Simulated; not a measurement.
# CaS (001) on Al(100): work function and capacitance, part 3 of 6

Wanted: Δφ, ε and EOT of CaS (001) on Al(100).

Plane-wave DFT, PBEsol-D3(BJ), built-in PAW.

So far, work function, upper face (eV): step 2 (the bare metal) 4.37; step 3 (10 atoms, units 1) 2.70.

## (6) Field on, atoms free, 10 atoms, units 1, field 0.1 V/Å

Now the atoms may follow the field. A weak field makes forces of meV/Å to tens of meV/Å, so the force tolerance is set well below the usual one.

File input.yaml:

```yaml
crystal:
  lattice:
    - [4.02343758, 0.0, 0.0]
    - [0.0, 4.02343758, 0.0]
    - [0.0, 0.0, 26.4800642129]
  atoms:
    - { symbol: Al, position: [0.0, 0.5, 0.3398783299] }
    - { symbol: Al, position: [0.5, 0.0, 0.3398783299] }
    - { symbol: Al, position: [0.0, 0.0, 0.4167545812] }
    - { symbol: Al, position: [0.5, 0.5, 0.4167545812] }
    - { symbol: Al, position: [0.0, 0.5, 0.4921953326] }
    - { symbol: Al, position: [0.5, 0.0, 0.4921953326] }
    - { symbol: Al, position: [0.0, 0.0, 0.5822452231] }
    - { symbol: Al, position: [0.5, 0.5, 0.5612085614] }
    - { symbol: Ca, position: [0.5, 0.5, 0.6725472225] }
    - { symbol: S, position: [0.0, 0.0, 0.6772854003] }
kpoints:
  mp_grid: { grid: [8, 8, 1] }
hamiltonian:
  xc: pbesol
  dispersion: d3bj
scf:
  occupations: { method: fermi_dirac, width: 0.1 }
  convergence: { dr2_threshold: 1.0e-10 }
efield:
  axis: 3
  dipole_correction: true
  ramp_position: 0.97
  ramp_width: 0.06
  amplitude: 0.1
relax:
  f_tol: 0.001
  max_steps: 60
  constraints: [{ sites: [0, 1, 2, 3] }]
output:
  write_potential: true
  write_density: true
  volumetric_format: npy
```

Command:

```
$ dft run input.yaml --threads 8 --pin off --max-ram 12288MiB --backend cpu --events-out ev --progress --plain --runs-dir out
```

Numbers of over 12 decimals in the logs are rounded to 6 here.

The program printed:

```text
[...]
Crystal: 10 atoms, lattice volume = 428.661 Å³
Basis set: ecut = 420 eV, 8401 PW (Γ), exchange–correlation on 54×54×360 points (8 copies of the dense FFT grid, shifted against one another)
Bands: 30, of which v1, the nominal top of the filled ones, is band 20 counted from 1 (19 counted from 0)
Symmetry: 8 space group operations
[...]
k-points: 15 of 64
[...]
SCF iter   1: F=—  HF=-6880.805033 eV  |F-HF|=—  |Δ(HF+E_count)|=         —  Δρ=1.87e-2  dr2=9.36e0  ethr=3.10e-3  p=0.108 e·Å  D=4.57e-2 V/Å  ΔV_dip=-1.21 eV  dr2_dipole=4.95e-2  V_vac-E_F(+/−)=7.18/5.97 eV  ⟨swp⟩=13.9  Hψ=3601  notcnv=0  defer=2
[...]
SCF iter  12: F=-6879.192912 eV  HF=-6879.192912 eV  |F-HF|=1.64e-11  |Δ(HF+E_count)|=  7.15e-10  Δρ=3.77e-8  dr2=1.42e-11  ethr=1.00e-12  p=0.261 e·Å  D=1.10e-1 V/Å  ΔV_dip=-2.92 eV  dr2_dipole=9.07e-13  V_vac-E_F(+/−)=3.27/3.77 eV  ⟨swp⟩=7.6  Hψ=2322  notcnv=0
SCF 1 converged in 12 iterations: F = -6879.192912 eV  dr2 = 1.42e-11
[...]
relax step   1: F+E_penalty+E_count = -6879.19291170 eV  Δ(F+E_penalty+E_count) = +0.000e0 eV  max|allowed force component| = 4.076e-2 eV/Å  Δτ_max = 0.0000 Å  (12 SCF iters, accepted)
[...]
SCF iter   8: F=-6879.192872 eV  HF=-6879.192872 eV  |F-HF|=5.09e-11  |Δ(HF+E_count)|=   1.31e-9  Δρ=5.73e-8  dr2=2.16e-11  ethr=1.00e-12  p=0.268 e·Å  D=1.13e-1 V/Å  ΔV_dip=-2.99 eV  dr2_dipole=2.06e-16  V_vac-E_F(+/−)=3.20/3.77 eV  ⟨swp⟩=7.8  Hψ=2425  notcnv=0
SCF 2 converged in 8 iterations: F = -6879.192872 eV  dr2 = 2.16e-11
relax step   2: F+E_penalty+E_count = -6879.19287214 eV  Δ(F+E_penalty+E_count) = +3.956e-5 eV  max|allowed force component| = 4.444e-2 eV/Å  Δτ_max = 0.0133 Å  (8 SCF iters, rejected (line search))
SCF iter   1: F=—  HF=-6879.193025 eV  |F-HF|=—  |Δ(HF+E_count)|=         —  Δρ=1.42e-4  dr2=8.24e-4  ethr=2.61e-5  p=0.268 e·Å  D=1.13e-1 V/Å  ΔV_dip=-2.99 eV  dr2_dipole=4.44e-4  V_vac-E_F(+/−)=3.20/3.77 eV  ⟨swp⟩=2.5  Hψ=1014  notcnv=0
[...]
SCF iter   7: F=-6879.193109 eV  HF=-6879.193109 eV  |F-HF|=2.94e-10  |Δ(HF+E_count)|=   3.85e-9  Δρ=1.13e-7  dr2=9.48e-11  ethr=1.00e-12  p=0.264 e·Å  D=1.12e-1 V/Å  ΔV_dip=-2.96 eV  dr2_dipole=2.63e-12  V_vac-E_F(+/−)=3.23/3.77 eV  ⟨swp⟩=6.1  Hψ=2678  notcnv=0
SCF 3 converged in 7 iterations: F = -6879.193109 eV  dr2 = 9.48e-11
relax step   3: F+E_penalty+E_count = -6879.19310925 eV  Δ(F+E_penalty+E_count) = -1.975e-4 eV  max|allowed force component| = 8.517e-3 eV/Å  Δτ_max = 0.0064 Å  (7 SCF iters, accepted)
[...]
relax step   4: F+E_penalty+E_count = -6879.19311974 eV  Δ(F+E_penalty+E_count) = -1.049e-5 eV  max|allowed force component| = 1.710e-3 eV/Å  Δτ_max = 0.0037 Å  (7 SCF iters, accepted)
SCF iter   1: F=—  HF=-6879.192985 eV  |F-HF|=—  |Δ(HF+E_count)|=         —  Δρ=1.37e-5  dr2=2.75e-6  ethr=1.42e-7  p=0.265 e·Å  D=1.12e-1 V/Å  ΔV_dip=-2.96 eV  dr2_dipole=5.48e-11  V_vac-E_F(+/−)=3.23/3.77 eV  ⟨swp⟩=2.2  Hψ=912  notcnv=0
[...]
SCF iter   6: F=-6879.193120 eV  HF=-6879.193120 eV  |F-HF|=1.46e-11  |Δ(HF+E_count)|=  4.33e-10  Δρ=3.29e-8  dr2=1.33e-11  ethr=1.00e-12  p=0.265 e·Å  D=1.12e-1 V/Å  ΔV_dip=-2.96 eV  dr2_dipole=5.21e-12  V_vac-E_F(+/−)=3.23/3.77 eV  ⟨swp⟩=7.1  Hψ=2314  notcnv=0
SCF 5 converged in 6 iterations: F = -6879.193120 eV  dr2 = 1.33e-11
relax step   5: F+E_penalty+E_count = -6879.19312048 eV  Δ(F+E_penalty+E_count) = -7.420e-7 eV  max|allowed force component| = 1.793e-4 eV/Å  Δτ_max = 0.0007 Å  (6 SCF iters, accepted)
[...]
SCF converged after 6 iterations
Free energy (F): -6879.193120 eV
[...]
Internal energy: -6879.071438 eV  (E = F + TS)
E sigma→0 (E₀):  -6879.132279 eV
Entropy (-TS):   -0.121683 eV (-12.168 meV/atom)
Fermi energy:    1.224261 eV
Dipole field:    D = 0.111886 V/Å  (p = 0.265051 e·Å, saw-weighted, corrected)
Work function:   not extracted (applied field tilts the vacuum); planar V_es + V_field profile in the machine report
[...]
--- Forces (eV/Å), atoms counted from 1 ---
  atom   1  Al     0.00000000     0.00000000     0.03940451
  atom   2  Al     0.00000000     0.00000000     0.03940451
  atom   3  Al     0.00000000     0.00000000     0.08975345
  atom   4  Al    -0.00000000     0.00000000    -0.16880762
  atom   5  Al     0.00000000    -0.00000000     0.00006915
  atom   6  Al    -0.00000000     0.00000000     0.00006915
  atom   7  Al     0.00000000     0.00000000     0.00010441
  atom   8  Al    -0.00000000     0.00000000    -0.00017927
  atom   9  Ca     0.00000000     0.00000000     0.00010047
  atom  10  S      0.00000000    -0.00000000     0.00008301
  max |Σ_I F_I| component: 1.78e-6 eV/Å
--- Band table (eV; the first three rows and the last of 15) ---
  k-point 0: bands = [... 16 lower, 0.2065, 0.2065, 0.2468, 1.5641, 1.6496, 1.9966, 1.9966, 2.1502, ... 6 higher]
  k-point 1: bands = [... 16 lower, 0.3307, 0.3688, 0.7395, 1.6600, 1.9973, 2.1195, 2.3975, 2.5741, ... 6 higher]
  k-point 2: bands = [... 16 lower, 0.0527, 0.7092, 0.7690, 1.7543, 2.1385, 2.4930, 2.8765, 3.1832, ... 6 higher]
  k-point 14: bands = [... 16 lower, -1.6024, -1.4217, -1.4217, -0.8874, 0.7497, 0.9691, 0.9691, 1.9170, ... 6 higher]
--- Relaxed structure (5 steps of the walk, 4 accepted, 0 SCFs on fresh bases) ---
  F+E_penalty+E_count = -6879.19312048 eV   max|allowed force component| = 1.793e-4 eV/Å
  atoms:
    - { symbol: Al, position: [0.0, 0.500000, 0.3398783299] }
    - { symbol: Al, position: [0.500000, 0.0, 0.3398783299] }
    - { symbol: Al, position: [0.0, 0.0, 0.416755] }
    - { symbol: Al, position: [0.500000, 0.500000, 0.416755] }
    - { symbol: Al, position: [0, 0.500000, 0.492201] }
    - { symbol: Al, position: [0.500000, 0.0, 0.492201] }
    - { symbol: Al, position: [-1.1824983367868972e-19, 0.0, 0.582153] }
    - { symbol: Al, position: [0.500000, 0.500000, 0.561202] }
    - { symbol: Ca, position: [0.500000, 0.500000, 0.672641] }
    - { symbol: S, position: [-4.593814050019778e-19, 0.0, 0.676926] }
```

Wall time 21 s (8 threads of Arm Neoverse N1, shared host); peak memory 0.97 GiB.

Step by step:

```tsv
step	energy less that of the first step (eV)	largest force component (eV/Å)
1	0.0000	0.0408
2	0.0000	0.0444
3	-0.0002	0.0085
4	-0.0002	0.0017
5	-0.0002	0.0002
```

Relaxation step 2 was tried and not accepted.

The run keeps the 8 symmetry operations that it works with, so distortions that break them were not tested.

Final coordinates:

```xyz
10
Lattice="4.0234 0.0000 0.0000 0.0000 4.0234 0.0000 0.0000 0.0000 26.4801" Properties=species:S:1:pos:R:3
Al    0.0000    2.0117    9.0000
Al    2.0117    0.0000    9.0000
Al    0.0000    0.0000   11.0357
Al    2.0117    2.0117   11.0357
Al    0.0000    2.0117   13.0335
Al    2.0117    0.0000   13.0335
Al    0.0000    0.0000   15.4154
Al    2.0117    2.0117   14.8607
Ca    2.0117    2.0117   17.8116
S     0.0000    0.0000   17.9250
```

Numbers from this step:

```
energy at zero smearing : -6879.1323 eV
dipole along the normal : 0.2651 e·Å
```

The relaxation took 5 steps and lowered the energy by 2.1e-4 eV; the largest force on the free atoms ends at 1.8e-4 eV/Å.

The dipole is 0.265 e·Å.

## (7) Relaxing in the field, 10 atoms, units 1, field -0.1 V/Å

The opposite sign, again from the field-free geometry; the difference of the two cancels what relaxes without a field.

input.yaml, as its differences from that of step 6:

```diff
@@ -29,3 +29,3 @@
   ramp_width: 0.06
-  amplitude: 0.1
+  amplitude: -0.1
 relax:
```

The program printed:

```text
[...]
Crystal: 10 atoms, lattice volume = 428.661 Å³
Basis set: ecut = 420 eV, 8401 PW (Γ), exchange–correlation on 54×54×360 points (8 copies of the dense FFT grid, shifted against one another)
Bands: 30, of which v1, the nominal top of the filled ones, is band 20 counted from 1 (19 counted from 0)
Symmetry: 8 space group operations
[...]
k-points: 15 of 64
[...]
SCF iter   1: F=—  HF=-6880.803258 eV  |F-HF|=—  |Δ(HF+E_count)|=         —  Δρ=1.88e-2  dr2=9.59e0  ethr=3.10e-3  p=-0.108 e·Å  D=-4.57e-2 V/Å  ΔV_dip=1.21 eV  dr2_dipole=3.84e-2  V_vac-E_F(+/−)=6.01/7.23 eV  ⟨swp⟩=14.1  Hψ=3569  notcnv=0
[...]
SCF iter  12: F=-6879.162058 eV  HF=-6879.162058 eV  |F-HF|=2.82e-11  |Δ(HF+E_count)|=  5.68e-10  Δρ=2.86e-8  dr2=6.68e-12  ethr=1.00e-12  p=0.047 e·Å  D=1.99e-2 V/Å  ΔV_dip=-0.53 eV  dr2_dipole=1.39e-15  V_vac-E_F(+/−)=2.06/5.02 eV  ⟨swp⟩=8.1  Hψ=2445  notcnv=0
SCF 1 converged in 12 iterations: F = -6879.162058 eV  dr2 = 6.68e-12
[...]
relax step   1: F+E_penalty+E_count = -6879.16205797 eV  Δ(F+E_penalty+E_count) = +0.000e0 eV  max|allowed force component| = 3.339e-2 eV/Å  Δτ_max = 0.0000 Å  (12 SCF iters, accepted)
[...]
SCF iter   8: F=-6879.162040 eV  HF=-6879.162040 eV  |F-HF|=6.37e-12  |Δ(HF+E_count)|=  3.71e-10  Δρ=3.47e-8  dr2=7.42e-12  ethr=1.00e-12  p=0.042 e·Å  D=1.76e-2 V/Å  ΔV_dip=-0.47 eV  dr2_dipole=6.67e-13  V_vac-E_F(+/−)=2.12/5.02 eV  ⟨swp⟩=8.1  Hψ=2491  notcnv=0
SCF 2 converged in 8 iterations: F = -6879.162040 eV  dr2 = 7.42e-12
relax step   2: F+E_penalty+E_count = -6879.16204043 eV  Δ(F+E_penalty+E_count) = +1.754e-5 eV  max|allowed force component| = 3.695e-2 eV/Å  Δτ_max = 0.0107 Å  (8 SCF iters, rejected (line search))
SCF iter   1: F=—  HF=-6879.162094 eV  |F-HF|=—  |Δ(HF+E_count)|=         —  Δρ=1.26e-4  dr2=7.48e-4  ethr=1.98e-5  p=0.042 e·Å  D=1.76e-2 V/Å  ΔV_dip=-0.47 eV  dr2_dipole=4.16e-4  V_vac-E_F(+/−)=2.12/5.02 eV  ⟨swp⟩=2.1  Hψ=998  notcnv=0
[...]
SCF iter   7: F=-6879.162197 eV  HF=-6879.162197 eV  |F-HF|=1.56e-10  |Δ(HF+E_count)|=   4.70e-9  Δρ=7.64e-8  dr2=4.06e-11  ethr=1.00e-12  p=0.045 e·Å  D=1.89e-2 V/Å  ΔV_dip=-0.50 eV  dr2_dipole=3.78e-12  V_vac-E_F(+/−)=2.09/5.02 eV  ⟨swp⟩=8.0  Hψ=2470  notcnv=0
SCF 3 converged in 7 iterations: F = -6879.162197 eV  dr2 = 4.06e-11
relax step   3: F+E_penalty+E_count = -6879.16219709 eV  Δ(F+E_penalty+E_count) = -1.391e-4 eV  max|allowed force component| = 8.765e-3 eV/Å  Δτ_max = 0.0053 Å  (7 SCF iters, accepted)
[...]
relax step   4: F+E_penalty+E_count = -6879.16220854 eV  Δ(F+E_penalty+E_count) = -1.144e-5 eV  max|allowed force component| = 1.499e-3 eV/Å  Δτ_max = 0.0039 Å  (7 SCF iters, accepted)
SCF iter   1: F=—  HF=-6879.162059 eV  |F-HF|=—  |Δ(HF+E_count)|=         —  Δρ=6.91e-6  dr2=7.67e-7  ethr=5.20e-8  p=0.044 e·Å  D=1.86e-2 V/Å  ΔV_dip=-0.49 eV  dr2_dipole=1.07e-8  V_vac-E_F(+/−)=2.09/5.02 eV  ⟨swp⟩=2.3  Hψ=949  notcnv=0
[...]
SCF iter   6: F=-6879.162209 eV  HF=-6879.162209 eV  |F-HF|=1.82e-12  |Δ(HF+E_count)|=  8.64e-11  Δρ=2.08e-8  dr2=2.88e-12  ethr=1.00e-12  p=0.044 e·Å  D=1.86e-2 V/Å  ΔV_dip=-0.49 eV  dr2_dipole=9.92e-13  V_vac-E_F(+/−)=2.09/5.02 eV  ⟨swp⟩=7.1  Hψ=2174  notcnv=0
SCF 5 converged in 6 iterations: F = -6879.162209 eV  dr2 = 2.88e-12
relax step   5: F+E_penalty+E_count = -6879.16220909 eV  Δ(F+E_penalty+E_count) = -5.537e-7 eV  max|allowed force component| = 2.129e-4 eV/Å  Δτ_max = 0.0006 Å  (6 SCF iters, accepted)
[...]
SCF converged after 6 iterations
Free energy (F): -6879.162209 eV
[...]
Internal energy: -6879.041041 eV  (E = F + TS)
E sigma→0 (E₀):  -6879.101625 eV
Entropy (-TS):   -0.121168 eV (-12.117 meV/atom)
Fermi energy:    1.195647 eV
Dipole field:    D = 0.018556 V/Å  (p = 0.043958 e·Å, saw-weighted, corrected)
Work function:   not extracted (applied field tilts the vacuum); planar V_es + V_field profile in the machine report
[...]
--- Forces (eV/Å), atoms counted from 1 ---
  atom   1  Al     0.00000000     0.00000000     0.03862681
  atom   2  Al     0.00000000     0.00000000     0.03862681
  atom   3  Al     0.00000000     0.00000000     0.08884755
  atom   4  Al    -0.00000000    -0.00000000    -0.16654714
  atom   5  Al     0.00000000     0.00000000     0.00016207
  atom   6  Al    -0.00000000     0.00000000     0.00016207
  atom   7  Al    -0.00000000     0.00000000    -0.00014006
  atom   8  Al     0.00000000     0.00000000     0.00012479
  atom   9  Ca     0.00000000    -0.00000000     0.00021295
  atom  10  S     -0.00000000    -0.00000000    -0.00007655
  max |Σ_I F_I| component: 7.09e-7 eV/Å
--- Band table (eV; the first three rows and the last of 15) ---
  k-point 0: bands = [... 16 lower, 0.1811, 0.1811, 0.2222, 1.5413, 1.6247, 1.9651, 1.9651, 2.1271, ... 6 higher]
  k-point 1: bands = [... 16 lower, 0.3057, 0.3424, 0.7079, 1.6354, 1.9719, 2.0887, 2.3678, 2.4922, ... 6 higher]
  k-point 2: bands = [... 16 lower, 0.0210, 0.6847, 0.7425, 1.7163, 2.1144, 2.4634, 2.7921, 3.1463, ... 6 higher]
  k-point 14: bands = [... 16 lower, -1.6304, -1.4523, -1.4523, -0.9193, 0.7229, 0.9336, 0.9336, 1.8802, ... 6 higher]
--- Relaxed structure (5 steps of the walk, 4 accepted, 0 SCFs on fresh bases) ---
  F+E_penalty+E_count = -6879.16220909 eV   max|allowed force component| = 2.129e-4 eV/Å
  atoms:
    - { symbol: Al, position: [0.0, 0.500000, 0.3398783299] }
    - { symbol: Al, position: [0.500000, 0.0, 0.3398783299] }
    - { symbol: Al, position: [0.0, 0.0, 0.416755] }
    - { symbol: Al, position: [0.500000, 0.500000, 0.416755] }
    - { symbol: Al, position: [0, 0.500000, 0.492187] }
    - { symbol: Al, position: [0.500000, 0, 0.492187] }
    - { symbol: Al, position: [1.7658232532747507e-19, 0, 0.582383] }
    - { symbol: Al, position: [0.500000, 0.500000, 0.561211] }
    - { symbol: Ca, position: [0.500000, 0.500000, 0.672479] }
    - { symbol: S, position: [4.384367858093845e-19, 0.0, 0.677628] }
```

Wall time 21 s (8 threads); peak memory 0.97 GiB.

Relaxation path:

```tsv
step	energy less that of the first step (eV)	largest force component (eV/Å)
1	0.0000	0.0334
2	0.0000	0.0369
3	-0.0001	0.0088
4	-0.0002	0.0015
5	-0.0002	0.0002
```

Relaxation step 2 was tried and not accepted.

Forces are held to the 8 operations that the run works with; a distortion that breaks them can't arise in this run.

This step gave:

```yaml
energy_at_zero_smearing: -6879.1016 eV
dipole_along_the_normal: 0.04396 e·Å
```

The relaxation took 5 steps and lowered the energy by 1.5e-4 eV; the largest force on the free atoms ends at 2.1e-4 eV/Å.

The dipole is 0.0440 e·Å.

[end of part 3 of 6]

[Logs are printed without paths, hosts, clocks, repeated set-up lines and the standing remarks that a program may print on its own settings, such as how far it seeks lower states.]

[Hosts, paths, dates, database ids (printed as entryN), source tags and the programs' standing remarks are cut or masked in the printed files.]

[Maps of the electrostatic potential energy from the program leave out the sawtooth potential of an applied field or a dipole correction, so their vacuum need not be flat; planar profiles and work functions include it.]
